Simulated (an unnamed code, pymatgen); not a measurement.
# Indexing a powder pattern

Radiation: neutrons of λ = 2.0775 Å. One phase. It contains Zr, Sc and Be.

The pattern is calculated, not measured: kinematic powder neutron diffraction, constant wavelength, bound coherent scattering lengths of natural elements, Lorentz factor 1/(sin² θ cos θ), nuclear scattering alone (pymatgen; isotropic B of 1.36 Å² (Zr), 1.95 Å² (Sc) and 2.65 Å² (Be)). Listed are lines of intensity 0.1 or more between 5° and 130°, the first 40.

```
 2θ (°)      I
 26.000    7.2
 30.925    0.7
 36.671   12.2
 42.495   13.6
 48.707  100.0
 52.087   22.6
 53.475   21.7
 55.282   55.0
 56.778   29.7
 61.903   34.0
 64.446   10.8
 68.071    4.0
 68.299    1.8
 70.804    0.2
 73.429    0.3
 73.935   20.1
 76.501    2.4
 77.978    9.1
 82.266    7.0
 84.886   30.0
 85.099   19.1
 86.208   16.9
 87.373    8.0
 91.190    4.9
 92.905    8.8
 95.606   10.9
 98.950    4.2
101.118    1.3
102.619    5.6
104.833    1.8
106.227    7.0
106.465   47.2
106.972    2.5
111.122    0.2
113.463   25.2
116.098   41.2
118.654    0.2
118.895   11.1
119.245   16.8
120.185    5.1
```

**Task.** Index the lines, give the cell and say what the absences tell of the space group.

A cell with orthorhombic axes accounts for every line: 1/d² = h²/a² + k²/b² + l²/c². Least squares over the listed lines gives 1/a² = 0.061288, 1/b² = 0.030430 and 1/c² = 0.016469 Å⁻².

```
 2θ (°)  1/d² obs  hkl  1/d² calc
 26.000   0.04690  011    0.04690
 30.925   0.06588  002    0.06588
 36.671   0.09172  110    0.09172
 42.495   0.12172  020    0.12172
 48.707   0.15759  112    0.15759
 52.087   0.17865  013    0.17865
 53.475   0.18759  022    0.18759
 55.282   0.19947  121    0.19948
 56.778   0.20951  103    0.20951
 61.903   0.24515  200    0.24515
 64.446   0.26350  004    0.26350
 68.071   0.29033  031    0.29034
 68.299   0.29205  211    0.29205
 70.804   0.31103  202    0.31103
 73.429   0.33123  123    0.33123
 73.935   0.33516  130    0.33515
 76.501   0.35522  114    0.35522
 77.978   0.36687  220    0.36687
 82.266   0.40103  132    0.40103
 84.886   0.42209  033    0.42209
 85.099   0.42380  213    0.42380
 86.208   0.43275  222    0.43275
 87.373   0.44215  015    0.44216
 91.190   0.47302  105    0.47301
 92.905   0.48688  040    0.48687
 95.606   0.50866  204    0.50866
 98.950   0.53548  231    0.53549
101.118   0.55275  042    0.55275
102.619   0.56463  141    0.56463
104.833   0.58202  310    0.58202
106.227   0.59288  006    0.59289
106.465   0.59473  125    0.59473
106.972   0.59866  134    0.59866
111.122   0.63038  224    0.63037
113.463   0.64789  312    0.64790
116.098   0.66724  233    0.66724
118.654   0.68560  035    0.68559
118.895   0.68730  215    0.68731
119.245   0.68978  321    0.68978
120.185   0.69638  143    0.69638
```

Cell: a = 4.0394 Å, b = 5.7326 Å, c = 7.7923 Å; volume 180.4 Å³. The axes may be named in another order, which changes the symbols below.

All indices obey h+k+l=2n, so the lattice is body-centred (I). The space group sets no further condition on zones or rows. Absences alone leave I222, I2_12_12_1, I2mm, Im2m, Imm2 and Immm; intensities must choose among them.

The lines alone don't give the cell's content. In the model, 2 formula units of ZrSc2Be2 fill the cell, 18.0 Å³ a site, density 3.67 g/cm³.

Structure used (ZrSc2Be2, Immm (no. 71)):

| site | atom | x | y | z |
| --- | --- | --- | --- | --- |
| 2a | Zr | 0 | 0 | 0 |
| 4j | Sc | 0 | 1/2 | 0.1960 |
| 4h | Be | 1/2 | 0.3081 | 0 |

A made-up structure: cell and coordinates come from a PBE relaxation of a made-up starting structure.

Run times and hardware (ZrSc2Be2), all on 4 threads of Arm Neoverse V2, shared host:

| program | run | level | atoms | k-mesh | cutoff | wall time |
| --- | --- | --- | --- | --- | --- | --- |
| pymatgen | neutron powder pattern | – | – | – | – | 1.1 s |
| unnamed code | cell relaxation | PBE | 5 | 9×9×9 | 420 eV | 28 s |

[Logs are printed without paths, hosts, clocks, repeated set-up lines and the standing remarks that a program may print on its own settings, such as how far it seeks lower states.]

[A formula made up here can match a known compound.]
